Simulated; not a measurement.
## Simulated STM of 2H-VS2, 2 layers, AA

Wanted: filled- and empty-state images of 2H-VS2, 2 layers, AA.

Calculated with an electronic-structure code; plane-wave DFT, LDA, built-in PAW, in the first sound run; inputs show where later runs differ.

## Step 1: Set-up

The cell holds 6 atoms: 4 S and 2 V. Cell: a = 3.170 Å, b = 3.170 Å, c = 49.997 Å, α = 90.0°, β = 90.0°, γ = 120.0°. Vacuum lies along c.

Structure file:

```cif
data_structure
_symmetry_space_group_name_H-M 'P 1'
_symmetry_Int_Tables_number 1
_cell_length_a 3.1700
_cell_length_b 3.1700
_cell_length_c 49.9970
_cell_angle_alpha 90.000
_cell_angle_beta 90.000
_cell_angle_gamma 120.000
_cell_volume 435.10
loop_
_atom_site_label
_atom_site_type_symbol
_atom_site_fract_x
_atom_site_fract_y
_atom_site_fract_z
_atom_site_occupancy
S1 S 0.33333 0.66667 0.40502 1
V2 V 0.00000 0.00000 0.43751 1
S3 S 0.33333 0.66667 0.47000 1
S4 S 0.33333 0.66667 0.53000 1
V5 V 0.00000 0.00000 0.56249 1
S6 S 0.33333 0.66667 0.59498 1
```

## Step 2: Relaxation

The starting cell is a guess, so the in-plane lattice and the atoms are relaxed first, with the slab cut off from its images along the normal.

Input file input.yaml:

```yaml
crystal:
  lattice:
    - [3.17, 0.0, 0.0]
    - [-1.585, 2.74530053, 0.0]
    - [0.0, 0.0, 49.9969847385]
  atoms:
    - { symbol: S, position: [0.3333333333, 0.6666666667, 0.4050244251] }
    - { symbol: V, position: [0.0, 0.0, 0.4375113079], spin: 1.0 }
    - { symbol: S, position: [0.3333333333, 0.6666666667, 0.4699981907] }
    - { symbol: S, position: [0.3333333333, 0.6666666667, 0.5300018093] }
    - { symbol: V, position: [0.0, 0.0, 0.5624886921], spin: -1.0 }
    - { symbol: S, position: [0.3333333333, 0.6666666667, 0.5949755749] }
  periodic: [true, true, false]
magnetization:
  spin_polarized: true
kpoints:
  mp_grid: { grid: [10, 10, 1] }
hamiltonian:
  xc: lda
scf:
  occupations: { method: fermi_dirac, width: 0.05 }
  convergence: { dr2_threshold: 1.0e-09 }
relax:
  f_tol: 0.015
  max_steps: 90
  cell: {}
output:
  write_potential: true
  write_density: true
  volumetric_format: npy
```

On the command line:

```bash
dft run input.yaml --threads 2 --pin off --max-ram 3072MiB --backend cpu --events-out ev --progress --plain --runs-dir out
```

Numbers of over 12 decimals in the logs are rounded to 6 here.

The log of the run:

```text
Warning: relax.cell: scf.convergence.dr2_threshold = 1e-9 eV is looser than the 1.57839736399e-10 eV advised for a relaxation that steers and ends on the stress (1e-10 eV for each atom of the cell: 6, times the square of relax.cell.stress_2d_tol = 0.05 N/m over 19.5 Å (the atoms' height at the walk's start and 5 Å past either face), 2.564e-2 GPa, over a crystal's default 0.05). What an SCF threshold leaves in a stress goes as its square root, and in the free energy as the threshold itself, and one threshold admits the most on a small cell: [figures from the program's tests cut] Set scf.convergence.dr2_threshold to 1.57839736399e-10 eV or tighter. [rest of the remark cut]
Engine: dft, aarch64-unknown-linux-gnu
Pseudopotentials: kind: paw
Pseudopotential: S, paw, valence charge 6, recommended cutoff 420 eV (normal), S.paw
Pseudopotential: V, paw, valence charge 13, recommended cutoff 420 eV (normal), V.paw
Functional definition: SPW92
  exchange = slater_x
  correlation = pw_c
Crystal: 6 atoms, lattice volume = 435.104 Å³
Basis set: ecut = 420 eV, 8483 PW (Γ)
Bands: 32, of which v1, the nominal top of the filled ones, is band 25 counted from 1 (24 counted from 0)
Symmetry: 6 space group operations
Space group: P3m1 (ITA 156), of the structure as read, at distance tolerance 7.6e-5 Å
Magnetic group: BNS 187.212 (UNI 1442), of the structure as read, at distance tolerance 7.6e-5 Å
k-points: 14 of 100 (time reversal used)
Non-local potential: S, projectors of the file, l = 0: 2, l = 1: 2, l = 2: 2
Non-local potential: V, projectors of the file, l = 0: 3, l = 1: 2, l = 2: 3, l = 3: 1
PAW form: soft (Blöchl's): semilocal exchange-correlation on the pseudo side does not see the compensation charge
PAW frozen core: S, regenerated for the run's functional, and the local potential with it (the file was generated under x = pbe(κ = 0.804, μ = 0.219515), c = pbe(β = 0.066725))
PAW frozen core: V, regenerated for the run's functional, and the local potential with it (the file was generated under x = pbe(κ = 0.804, μ = 0.219515), c = pbe(β = 0.066725))
PAW one-centre angular grid: S, 110 points (default); XC on 64 Gauss nodes
PAW one-centre angular grid: V, 590 points (default); XC on 64 Gauss nodes
Initial density: superposition of atomic densities (neutral atoms: chi_scale 0, normalization atom)
Starting moments: Σ|m| = 2 μB on 2 of 6 sites
Initial wavefunctions: pseudopotential atomic-orbital guess
Functional: x = slater, c = lda
SCF iter   1: F=—  HF=-9205.555347 eV  |F-HF|=—  |Δ(HF+E_count)|=         —  Δρ=1.60e-2 (↑1.60e-2 ↓1.60e-2)  dr2=4.66e0  dr2_m=1.00e-1  M=0.000 μB ∫|m|=1.802 μB  β_m=0.30  ethr=3.10e-3  ⟨swp⟩=13.6  Hψ=6301  notcnv=0
Mixer restart at iter 1: flushing history
preconditioner: auto → LDOS  [metal: Δε(μ)=0.034 eV  Ē_g=7.179 eV  σ=0.050 eV  W_gap=0.16  n_scr=30 (ndim 8)  ℏωp=10.4 eV  f_vac=0.730  D(μ)=2.50/eV (n_scr^D=16)]
spin=Collinear: LDOS preconditioning applied to the charge; magnetization (m = ρ↑ − ρ↓) channel mixes plain (no charge-response kernel on spin).
SCF iter   2: F=—  HF=-9203.790764 eV  |F-HF|=—  |Δ(HF+E_count)|=    1.76e0  Δρ=7.98e-3 (↑7.96e-3 ↓7.98e-3)  dr2=9.29e-1  dr2_m=3.70e-2  M=-0.000 μB ∫|m|=1.840 μB  β_m=0.40  ethr=3.10e-3  ⟨swp⟩=2.6  Hψ=1779  notcnv=0  defer=44
SCF iter   3: F=—  HF=-9203.533039 eV  |F-HF|=—  |Δ(HF+E_count)|=   2.58e-1  Δρ=3.05e-3 (↑3.05e-3 ↓3.04e-3)  dr2=1.03e-1  dr2_m=6.99e-3  M=-0.000 μB ∫|m|=1.846 μB  β_m=0.57  ethr=1.86e-3  ⟨swp⟩=3.6  Hψ=1886  notcnv=0  defer=44
SCF iter   4: F=—  HF=-9203.585858 eV  |F-HF|=—  |Δ(HF+E_count)|=         —  Δρ=1.14e-3 (↑1.13e-3 ↓1.14e-3)  dr2=2.15e-3  dr2_m=4.54e-3  M=-0.000 μB ∫|m|=1.727 μB  β_m=0.57  ethr=2.07e-4  ⟨swp⟩=3.4  Hψ=1807  notcnv=0  defer=44
SCF iter   5: F=—  HF=-9203.585736 eV  |F-HF|=—  |Δ(HF+E_count)|=   1.22e-4  Δρ=5.36e-4 (↑5.36e-4 ↓5.35e-4)  dr2=5.63e-4  dr2_m=1.01e-3  M=-0.000 μB ∫|m|=1.715 μB  β_m=0.79  ethr=4.29e-6  ⟨swp⟩=3.5  Hψ=2037  notcnv=0  defer=44
SCF iter   6: F=—  HF=-9203.585982 eV  |F-HF|=—  |Δ(HF+E_count)|=   2.45e-4  Δρ=2.29e-4 (↑2.23e-4 ↓2.29e-4)  dr2=3.09e-4  dr2_m=1.67e-4  M=0.000 μB ∫|m|=1.688 μB  β_m=0.74  ethr=1.13e-6  ⟨swp⟩=2.9  Hψ=1560  notcnv=0  defer=44
SCF iter   7: F=—  HF=-9203.585960 eV  |F-HF|=—  |Δ(HF+E_count)|=   2.13e-5  Δρ=9.91e-5 (↑9.91e-5 ↓9.47e-5)  dr2=5.11e-6  dr2_m=3.61e-5  M=0.000 μB ∫|m|=1.677 μB  β_m=0.87  ethr=6.19e-7  ⟨swp⟩=2.9  Hψ=1483  notcnv=0  defer=44
SCF iter   8: F=—  HF=-9203.585974 eV  |F-HF|=—  |Δ(HF+E_count)|=   1.41e-5  Δρ=1.76e-5 (↑1.76e-5 ↓1.72e-5)  dr2=9.37e-6  dr2_m=1.48e-7  M=0.000 μB ∫|m|=1.664 μB  β_m=0.84  ethr=1.02e-8  ⟨swp⟩=3.5  Hψ=2209  notcnv=0  defer=44
SCF iter   9: F=—  HF=-9203.585977 eV  |F-HF|=—  |Δ(HF+E_count)|=   2.90e-6  Δρ=1.30e-5 (↑1.10e-5 ↓1.30e-5)  dr2=1.26e-6  dr2_m=4.75e-7  M=-0.000 μB ∫|m|=1.663 μB  β_m=0.80  ethr=1.02e-8  ⟨swp⟩=2.6  Hψ=1473  notcnv=0  defer=44
SCF iter  10: F=—  HF=-9203.585978 eV  |F-HF|=—  |Δ(HF+E_count)|=   2.09e-7  Δρ=2.35e-6 (↑1.64e-6 ↓2.35e-6)  dr2=7.26e-8  dr2_m=5.04e-9  M=0.000 μB ∫|m|=1.664 μB  β_m=0.74  ethr=2.53e-9  ⟨swp⟩=2.4  Hψ=1392  notcnv=0  defer=44
SCF iter  11: F=—  HF=-9203.585978 eV  |F-HF|=—  |Δ(HF+E_count)|=   3.28e-8  Δρ=1.78e-6 (↑1.78e-6 ↓1.56e-6)  dr2=6.69e-9  dr2_m=1.04e-8  M=0.000 μB ∫|m|=1.664 μB  β_m=0.79  ethr=1.45e-10  ⟨swp⟩=3.4  Hψ=1856  notcnv=0  defer=44
SCF iter  12: F=—  HF=-9203.585978 eV  |F-HF|=—  |Δ(HF+E_count)|=   5.64e-9  Δρ=2.75e-7 (↑1.78e-7 ↓2.75e-7)  dr2=4.26e-10  dr2_m=1.04e-10  M=0.000 μB ∫|m|=1.664 μB  β_m=0.76  ethr=1.34e-11  ⟨swp⟩=3.0  Hψ=1888  notcnv=0  defer=44
iter 13 did not close the SCF: its close was put off for the exchange–correlation potential of the local minority spin (scf_convergence_deferred on its scf_iter line)
SCF iter  13: F=-9203.585978 eV  HF=-9203.585978 eV  |F-HF|=1.46e-10  |Δ(HF+E_count)|=  5.88e-10  Δρ=1.05e-7 (↑5.65e-8 ↓1.05e-7)  dr2=9.11e-11  dr2_m=1.01e-11  M=0.000 μB ∫|m|=1.664 μB  β_m=0.80  ethr=1.00e-12  ⟨swp⟩=7.2  Hψ=6438  notcnv=0
SCF iter  14: F=-9203.585978 eV  HF=-9203.585978 eV  |F-HF|=3.62e-10  |Δ(HF+E_count)|=  4.00e-11  Δρ=2.74e-8 (↑2.74e-8 ↓2.14e-8)  dr2=7.79e-12  dr2_m=1.12e-12  M=0.000 μB ∫|m|=1.664 μB  ethr=1.00e-12  ⟨swp⟩=6.2  Hψ=4657  notcnv=0
SCF 1 converged in 14 iterations: F = -9203.585978 eV  dr2 = 7.79e-12
  greatest PAW one-centre occupation: 1.000 electrons in one spin orbital (limit 2), on the V atom at site 1 (counted from 0), in its partial waves of l = 0
[...]
relax step   4: F+E_penalty+E_count = -9204.64162132 eV  Δ(F+E_penalty+E_count) = -4.056e-3 eV  max|allowed force component| = 7.756e-2 eV/Å  Δτ_max = 0.0786 Å  P = -0.089 N/m  Ω = 412.807 Å³  energy of the carried Pulay correction = +1.023e-3 eV  fix = [c, alpha, beta]  reactions: c -0.000 N/m  (12 SCF iters, accepted)
[...]
relax step   5: F+E_penalty+E_count = -9204.64208229 eV  Δ(F+E_penalty+E_count) = -4.610e-4 eV  max|allowed force component| = 2.018e-2 eV/Å  Δτ_max = 0.0130 Å  P = +0.001 N/m  Ω = 412.990 Å³  energy of the carried Pulay correction = +1.014e-3 eV  fix = [c, alpha, beta]  reactions: c +0.000 N/m  (10 SCF iters, accepted)
[...]
relax step   6: F+E_penalty+E_count = -9204.64210638 eV  Δ(F+E_penalty+E_count) = -2.409e-5 eV  max|allowed force component| = 2.254e-3 eV/Å  Δτ_max = 0.0017 Å  P = +0.001 N/m  Ω = 412.961 Å³  energy of the carried Pulay correction = +1.016e-3 eV  fix = [c, alpha, beta]  reactions: c +0.000 N/m  (6 SCF iters, accepted)
Initial wavefunctions: pseudopotential atomic-orbital guess (no wavefunctions were taken with the density)
iter 1 solved again at ethr=1.28e-7 eV; its pass at ethr=3.10e-3 eV (dr2=6.40e-5 eV) is discarded
SCF iter   1: F=—  HF=-9204.641356 eV  |F-HF|=—  |Δ(HF+E_count)|=         —  Δρ=1.11e-5 (↑1.11e-5 ↓1.10e-5)  dr2=1.45e-6  dr2_m=4.21e-11  M=0.000 μB ∫|m|=0.000 μB  β_m=0.65  ethr=1.28e-7  ⟨swp⟩=5.9  Hψ=10025  notcnv=0
spin=Collinear: LDOS preconditioning applied to the charge; magnetization (m = ρ↑ − ρ↓) channel mixes plain (no charge-response kernel on spin).
SCF iter   2: F=—  HF=-9204.641384 eV  |F-HF|=—  |Δ(HF+E_count)|=   2.72e-5  Δρ=5.90e-6 (↑5.90e-6 ↓5.85e-6)  dr2=6.16e-7  dr2_m=6.02e-11  M=0.000 μB ∫|m|=0.000 μB  β_m=0.59  ethr=2.90e-9  ⟨swp⟩=3.3  Hψ=1996  notcnv=0
SCF iter   3: F=—  HF=-9204.641384 eV  |F-HF|=—  |Δ(HF+E_count)|=   6.40e-8  Δρ=1.27e-6 (↑1.27e-6 ↓1.25e-6)  dr2=1.59e-8  dr2_m=4.10e-11  M=0.000 μB ∫|m|=0.000 μB  β_m=0.57  ethr=1.23e-9  ⟨swp⟩=2.4  Hψ=1121  notcnv=0
SCF iter   4: F=—  HF=-9204.641384 eV  |F-HF|=—  |Δ(HF+E_count)|=   2.30e-7  Δρ=5.35e-7 (↑5.35e-7 ↓5.29e-7)  dr2=2.72e-9  dr2_m=3.45e-11  M=0.000 μB ∫|m|=0.000 μB  β_m=0.75  ethr=3.18e-11  ⟨swp⟩=3.7  Hψ=2120  notcnv=0
SCF iter   5: F=—  HF=-9204.641384 eV  |F-HF|=—  |Δ(HF+E_count)|=   7.69e-8  Δρ=1.36e-7 (↑1.36e-7 ↓1.34e-7)  dr2=1.71e-10  dr2_m=3.44e-11  M=0.000 μB ∫|m|=0.000 μB  β_m=0.66  ethr=5.43e-12  ⟨swp⟩=3.1  Hψ=1646  notcnv=0
SCF iter   6: F=-9204.641384 eV  HF=-9204.641384 eV  |F-HF|=1.89e-10  |Δ(HF+E_count)|=  4.55e-11  Δρ=5.69e-8 (↑5.57e-8 ↓5.69e-8)  dr2=2.08e-11  dr2_m=4.51e-12  M=0.000 μB ∫|m|=0.000 μB  ethr=1.00e-12  ⟨swp⟩=10.2  Hψ=7062  notcnv=0
the starting moments were not kept: the SCF closed with an absolute magnetisation of 6.2e-5 μB, where they sum to 2 μB in size (2 sites). That is at most 0.1 of that sum.
SCF 7 converged in 6 iterations: F = -9204.641384 eV  dr2 = 2.08e-11
relax step   7: F+E_penalty+E_count = -9204.64138386 eV  Δ(F+E_penalty+E_count) = +7.225e-4 eV  max|allowed force component| = 2.249e-3 eV/Å  Δτ_max = 0.0000 Å  P = -0.015 N/m  Ω = 412.961 Å³  fix = [c, alpha, beta]  reactions: c -0.000 N/m  stress off target by 1.53e-2 N/m on what of the cell is left free  SCF on the basis re-selected at this cell (its energy is not comparable with the rows above)  (6 SCF iters)
basis re-selected at this cell: Δ(F+E_penalty+E_count) = +7.225e-4 eV, ΔP = -0.017 N/m vs the last step (what re-selecting the basis moved, of the pressure what is left beyond the Pulay correction that the steps carried, after the strain that the cell walked since its last selection, with what the two solves' SCF thresholds leave and, on support functions, any second-order correction that the steps lacked; it is no m [...]
WARN: The output density's exchange-correlation potential varies sharply where the density is thin. Do not read a vacuum level from v_tot or v_xc, or from such a field of the output density. On a cell that repeats whose density bears no net charge and no dipole along the vacuum's axis use v_es (v_loc + v_h of the components); under efield.dipole_correction with no amplitude use v_es + v_field, which holds any externa [...]
SCF converged after 6 iterations
Magnetization: 0.0000 μB (25.0000 up, 25.0000 down)
Absolute magnetization: 0.0001 μB (∫|ρ↑−ρ↓|, with the PAW one-centre terms)
Spin contamination: 0.0000 ħ² per cell (⟨S²⟩ above its minimum at these occupations)
Per-site moments (μB) at R_I (Å): [(-3.237157334462458e-8, 0.955945), (2.2620763243029966e-5, 0.949514), (1.8118054537831554e-7, 0.949514), (-1.7295759045127872e-7, 0.949514), (-2.162112888536478e-5, 0.949514), (1.79417414276551e-8, 0.955945)]
Free energy (F): -9204.641384 eV
Harris-Foulkes:  -9204.641384 eV  (|F-HF|=1.89e-10)
Internal energy: -9204.592587 eV  (E = F + TS)
E sigma→0 (E₀):  -9204.616985 eV
Entropy (-TS):   -0.048797 eV (-8.133 meV/atom)
Fermi energy:    -6.269817 eV
--- Per-component energies (eV) ---
  E_band       = -1189.409594
  E_kinetic    = 1108.850813
  E_local      = -242215.489949  (includes V_loc(G=0)·N_el)
  E_nonlocal   = 34.029523
  E_hartree    = 120493.049879
  E_xc         = -647.123532
  E_vxc        = -685.115755  (∫ρ·V_xc dr)
  E_paw        = -4397.508216  (= ΣΔE_a)
  E_vpaw       = -417.784341  (= ΣTr[D̂ρ^β])
  E_aug_tail   = 0.000486  (compensation charges beyond the density's cutoff)
  E_ewald      = 116418.293319
  E_core_change = 1.305090  (= ΣΔE_core)
  E_smearing   = -0.048797  (= −TS)
  E_closure    = -0.000000  (closes the sum)
  Σ components = -9204.641384   (vs F -9204.641384, Δ=0.00e0)
--- Forces (eV/Å), atoms counted from 1 ---
  atom   1  S      0.00000000     0.00000000     0.00000673
  atom   2  V     -0.00000000    -0.00000000    -0.00224908
  atom   3  S      0.00000000     0.00000000     0.00191184
  atom   4  S      0.00000000     0.00000000    -0.00191178
  atom   5  V     -0.00000000    -0.00000000     0.00224882
  atom   6  S      0.00000000     0.00000000    -0.00000657
  max |Σ_I F_I| component: 4.11e-8 eV/Å
--- 2D stress c σ (N/m, compression-positive) ---
       -0.015314       0.000000       0.000000
        0.000000      -0.015314       0.000000
        0.000000       0.000000      -0.000000
  P = ½ c Tr σ = -0.0153 N/m
--- Band table (eV; the first three rows and the last of 28) ---
  k-point 0 ↑: bands = [... 21 lower, -7.0983, -7.0836, -7.0836, -5.9317, -5.3835, -3.3065, -3.3065, -3.2446, ... 3 higher]
  k-point 1 ↑: bands = [... 21 lower, -7.2947, -7.1772, -6.8052, -5.9615, -5.4980, -3.6069, -3.5205, -3.4721, ... 3 higher]
  k-point 2 ↑: bands = [... 21 lower, -7.6961, -7.4921, -6.8526, -6.1919, -5.9329, -4.1250, -3.8782, -3.7432, ... 3 higher]
  k-point 13 ↓: bands = [... 21 lower, -9.2591, -7.9115, -7.3573, -5.9097, -5.8648, -4.6150, -4.6007, -3.6709, ... 3 higher]
  the weakly bound empty levels are not read free of the cell's end (no_gap_told)
--- Relaxed structure (6 steps of the walk, 6 accepted, 1 SCFs on fresh bases) ---
  F+E_penalty+E_count = -9204.64138386 eV   max|allowed force component| = 2.249e-3 eV/Å   (the final SCF, on the basis selected at the relaxed cell)
  cell:  # Å, volume = 412.9612 Å³
    - [3.088285, -6.048096139415035e-18, 0]
    - [-1.544143, 2.674534, 0]
    - [0, 0, 49.9969847385]
  atoms:
    - { symbol: S, position: [0.333333, 0.666667, 0.408381] }
    - { symbol: V, position: [-5.578036160696988e-19, -2.878355989888599e-17, 0.437989] }
    - { symbol: S, position: [0.333333, 0.666667, 0.467107] }
    - { symbol: S, position: [0.333333, 0.666667, 0.532893] }
    - { symbol: V, position: [5.578034018133328e-19, -2.8783559898885975e-17, 0.562011] }
    - { symbol: S, position: [0.333333, 0.666667, 0.591619] }
```

Wall time 5.1 min (2 threads of Arm Neoverse N1, shared host); peak memory 0.79 GiB; 10 min of CPU time.

Relaxation path:

| step | energy less that of the first step (eV) | largest force component (eV/Å) | volume (Å³) |
| --- | --- | --- | --- |
| 1 | 0.0000 | 2.6529 | 435.10 |
| 2 | -0.9739 | 0.0799 | 432.30 |
| 3 | -1.0516 | 0.1452 | 415.54 |
| 4 | -1.0556 | 0.0776 | 412.81 |
| 5 | -1.0561 | 0.0202 | 412.99 |
| 6 | -1.0561 | 0.0023 | 412.96 |
| 7* | -1.0554 | 0.0022 | 412.96 |

Relaxation steps marked * repeat the geometry before them on a plane-wave basis chosen anew for their cell, so energy and pressure can jump there.

The run keeps the 6 symmetry operations that it works with, so distortions that break them were not tested.

```
cell as run  before  after  change
      a (Å)   3.170  3.088  -2.6 %
      b (Å)   3.170  3.088  -2.6 %
```

The atoms that moved most (Å, along periodic axes as changes of fractional coordinates times the final cell, across vacuum about the mean position):

```csv
atom,dx,dy,dz,length
S6,0.000,0.000,-0.168,0.168
S1,0.000,0.000,0.168,0.168
S3,0.000,0.000,-0.145,0.145
S4,0.000,0.000,0.145,0.145
V2,0.000,0.000,0.024,0.024
V5,0.000,0.000,-0.024,0.024
```

The relaxed structure:

```cif
data_structure
_symmetry_space_group_name_H-M 'P 1'
_symmetry_Int_Tables_number 1
_cell_length_a 3.0883
_cell_length_b 3.0883
_cell_length_c 49.9970
_cell_angle_alpha 90.000
_cell_angle_beta 90.000
_cell_angle_gamma 120.000
_cell_volume 412.96
loop_
_atom_site_label
_atom_site_type_symbol
_atom_site_fract_x
_atom_site_fract_y
_atom_site_fract_z
_atom_site_occupancy
S1 S 0.33333 0.66667 0.40838 1
V2 V 0.00000 0.00000 0.43799 1
S3 S 0.33333 0.66667 0.46711 1
S4 S 0.33333 0.66667 0.53289 1
V5 V 0.00000 0.00000 0.56201 1
S6 S 0.33333 0.66667 0.59162 1
```

This step gave:

```yaml
energy_at_zero_smearing: -9204.6170 eV
```

The lattice constant a goes from 3.170 to 3.088 Å.

[end of part 1 of 3]

[Logs are printed without paths, hosts, clocks, repeated set-up lines and the standing remarks that a program may print on its own settings, such as how far it seeks lower states.]

[Hosts, paths, dates, database ids (printed as entryN), source tags and the programs' standing remarks are cut or masked in the printed files.]
